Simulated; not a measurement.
# What NaNF6 (built on the sites of a database entry of NaSbF6) distorts into, part 2 of 2

Wanted: the energy along a soft mode of NaNF6 (built on the sites of a database entry of NaSbF6) and the structure at the end.

DFT PBEsol, scalar-relativistic, plane waves, PAW.

So far. Step 5 (Energy along the mode, all amplitudes (two of the runs …): The lowest of the steps tried is at 0.22 Å, 3.15 meV/atom below the parent; the bottom of the well need not coincide with a step. Step 7 (The new phase in its own primitive cell): The largest force component left is 0.13 meV/Å and the pressure is -0.002 GPa, within the tolerances set. The cell now holds 11.59 Å³/atom. The relaxed cell has a = 4.921, c = 13.262 Å (conventional setting).

The structure was built from a prototype and need not be the compound's stable phase.

## Step 8: Modes of the new phase

A relaxed structure may still be a saddle point, so its zone-centre modes are computed. The response to a homogeneous field gives the Born charges and the dielectric tensor.

input.yaml

```yaml
crystal:
  lattice:
    - [2.4603754237, 1.4204984132, 4.4207483146]
    - [-2.4603754237, 1.4204984132, 4.4207483146]
    - [0.0, -2.8409968264, 4.4207483146]
  atoms:
    - { symbol: Na, position: [0.5, 0.5, 0.5] }
    - { symbol: "N", position: [0.0, 0.0, 0.0] }
    - { symbol: F, position: [0.3526221298, 0.8457497619, 0.0050869055] }
    - { symbol: F, position: [0.8457497619, 0.0050869055, 0.3526221298] }
    - { symbol: F, position: [0.6473778702, 0.1542502381, 0.9949130945] }
    - { symbol: F, position: [0.1542502381, 0.9949130945, 0.6473778702] }
    - { symbol: F, position: [0.9949130945, 0.6473778702, 0.1542502381] }
    - { symbol: F, position: [0.0050869055, 0.3526221298, 0.8457497619] }
kpoints:
  mp_grid: { grid: [6, 6, 6] }
hamiltonian:
  xc: pbesol
scf:
  occupations: { method: fixed }
output:
  eigenvalues: true
phonons:
  method: dfpt
  dielectric: true
  rigid_motions: translations
```

Launch:

```console
dft run input.yaml --threads 8 --pin off --max-ram 14336MiB --backend cpu --events-out ev --progress --plain --runs-dir out
```

The job ended after 75 s (8 threads of Arm Neoverse V2, shared host; peak memory 1.6 GiB; 9.2 min of CPU time).

Numbers from this step:

* sum-rule residual before enforcement: 4.66e-5 eV/Å²
* miss of the charge sum rule: 0.002237 e
* estimated error of the dielectric tensor: 0.004412
* estimated error of the Born charges: 0.01191 e
* point group: -3
* highest optical mode at the zone centre (no LO-TO term): 695.1 cm⁻¹
* lowest optical zone-centre mode: 55.26 cm⁻¹
* mean high-frequency dielectric constant: 2.289
* largest Born charge (third of the trace): 3.447 e
* mean static dielectric constant: 23.28
* top of the zone-centre spectrum with the field: 801.9 cm⁻¹

Without the LO-TO term. Patterns of degenerate modes are one choice out of their space. The modes at Γ (shares of kinetic energy by element, %):

```
mode  frequency (cm⁻¹)  symmetry  Na %  N %  F %
   1               0.0  acoustic    15    9   75
   2               0.0  acoustic    15    9   75
   3               0.0  acoustic    15    9   75
   4              55.3        Au    81    0   19
   5              63.0        Eg     0    0  100
   6              63.0        Eg     0    0  100
   7              88.8        Ag     0    0  100
   8             103.2        Eu    82    1   17
   9             103.2        Eu    82    1   17
  10             299.7        Eu     1   19   80
  11             299.7        Eu     1   19   80
  12             325.5        Au     0    3   97
  13             327.6        Eu     1    9   89
  14             327.6        Eu     1    9   89
  15             359.0        Eg     0    0  100
  16             359.0        Eg     0    0  100
  17             368.1        Au     3   16   81
  18             472.1        Ag     0    0  100
  19             482.2        Eg     0    0  100
  20             482.2        Eg     0    0  100
  21             593.1        Ag     0    0  100
  22             675.6        Eu     0   62   38
  23             675.6        Eu     0   62   38
  24             695.1        Au     0   71   28
```

Displacements in mode 4 (55.3 cm⁻¹), the largest set to 1:
```
Na1  0.00  0.00  1.00
N2   0.00  0.00  0.02
F3  -0.06 -0.04 -0.20
F4   0.00  0.07 -0.20
F5  -0.06 -0.04 -0.20
F6   0.00  0.07 -0.20
F7   0.06 -0.03 -0.20
F8   0.06 -0.03 -0.20
```

Displacements in mode 17 (368.1 cm⁻¹), the largest set to 1:
```
Na1  0.00  0.00 -0.34
N2   0.00  0.00  1.00
F3  -0.63 -0.46 -0.06
F4  -0.09  0.77 -0.06
F5  -0.63 -0.46 -0.06
F6  -0.09  0.77 -0.06
F7   0.71 -0.31 -0.06
F8   0.71 -0.31 -0.06
```

Optical modes at the zone centre, without and with the macroscopic field of the longitudinal modes; each column is sorted by frequency, so a row need not hold one and the same mode. Modes with and without the field, by row:

```csv
rank among optical modes,no field (cm⁻¹),"q along (1, 0, 0) (cm⁻¹)","q along (0, 0, 1) (cm⁻¹)"
1,55.3,55.3,63
2,63,63,63
3,63,63,88.8
4,88.8,88.8,103.2
5,103.2,103.2,103.2
6,103.2,150.6,160.5
7,299.7,299.7,299.7
8,299.7,319.6,299.7
9,325.5,325.5,327.6
10,327.6,327.6,327.6
11,327.6,359,333.8
12,359,359,359
13,359,368.1,359
14,368.1,446.5,457.8
15,472.1,472.1,472.1
16,482.2,482.2,482.2
17,482.2,482.2,482.2
18,593.1,593.1,593.1
19,675.6,675.6,675.6
20,675.6,695.1,675.6
21,695.1,787.3,801.9
```

Born charge (rows field, columns displacement) (e), principal values of the symmetric part by kind of site:

```csv
atom,atoms with these values,low,middle,high,mean
Na1,1,1.18,1.18,1.27,1.21
N2,1,3.34,3.50,3.50,3.45
F3,6,-1.47,-0.48,-0.38,-0.78
```

In full for N2:

```
 3.50 -0.04  0.00
 0.04  3.50  0.00
 0.00  0.00  3.34
```

High-frequency dielectric tensor:

```
2.28 0.00 0.00
0.00 2.28 0.00
0.00 0.00 2.30
```

Static dielectric tensor (ions relaxed, fixed cell):

```
13.91  0.00  0.00
 0.00 13.91  0.00
 0.00  0.00 42.02
```

Transverse modes. Infrared lines, with heights relative to the strongest:

| position (cm⁻¹) | label | relative intensity |
| --- | --- | --- |
| 55 | Au | 22 |
| 63 | Eg | 0.0 |
| 89 | Ag | 0.0 |
| 103 | Eu | 33 |
| 300 | Eu | 84 |
| 326 | Au | 9.4 |
| 328 | Eu | 31 |
| 359 | Eg | 0.0 |
| 368 | Au | 33 |
| 472 | Ag | 0.0 |
| 482 | Eg | 0.0 |
| 593 | Ag | 0.0 |
| 676 | Eu | 100 |
| 695 | Au | 53 |

Before it was imposed, the acoustic sum rule was missed by 4.7e-5 eV/Å² and the charge sum rule by 0.0022 e. Small misses are needed for a sound result but don't prove that mesh and cutoff are converged. The lowest optical mode is real, 55.3 cm⁻¹.

## Step 9: What came out

```yaml
unstable_mode_of_the_parent: q = (0, 0, 0), 70i cm⁻¹
depth_at_the_lowest_point_sampled: 3.15 meV/atom
largest_atomic_shift_at_that_point: 0.22 Å
space_group_reached_within_0p01_a: R-3
energy_gained_over_the_parent_first_relaxation_on_the_mesh_of_the_frozen_mode: 49.2 meV/atom
volume_per_atom_phase_reached: 11.6 Å³
gap_on_the_k_mesh_phase_reached: 2.10 eV
lowest_optical_zone_centre_mode_phase_reached: 55.3 cm⁻¹
highest_optical_mode_at_the_zone_centre_no_lo_to_term_phase_reached: 695 cm⁻¹
```

What this shows: Along this mode the structure falls into R-3, 49.2 meV/atom below the parent. At the parent's cell the well is 3.155 meV/atom deep on the steps tried, with its lowest point at a shift of 0.22 Å. Relaxing atoms and cell changes the gain by +46.05 meV/atom against the lowest step (energies at zero smearing). Most of the total comes from this relaxation. The new phase has no imaginary mode at the zone centre of its cell; other wavevectors were not checked. Of the 4 patterns followed to their end from this parent, this one reaches the lowest energy. Each path keeps the symmetry of its pattern, so a lower phase may lie along a pattern not tried. The program warns that the interpolation holds no quadrupole term, so branches close to Γ can be off in this crystal. The starting cell was built on a prototype and not taken from a measurement, so the phase need not exist.

[Logs are printed without paths, hosts, clocks, repeated set-up lines and the standing remarks that a program may print on its own settings, such as how far it seeks lower states.]

[Hosts, paths, dates, database ids (printed as entryN), source tags and the programs' standing remarks are cut or masked in the printed files.]
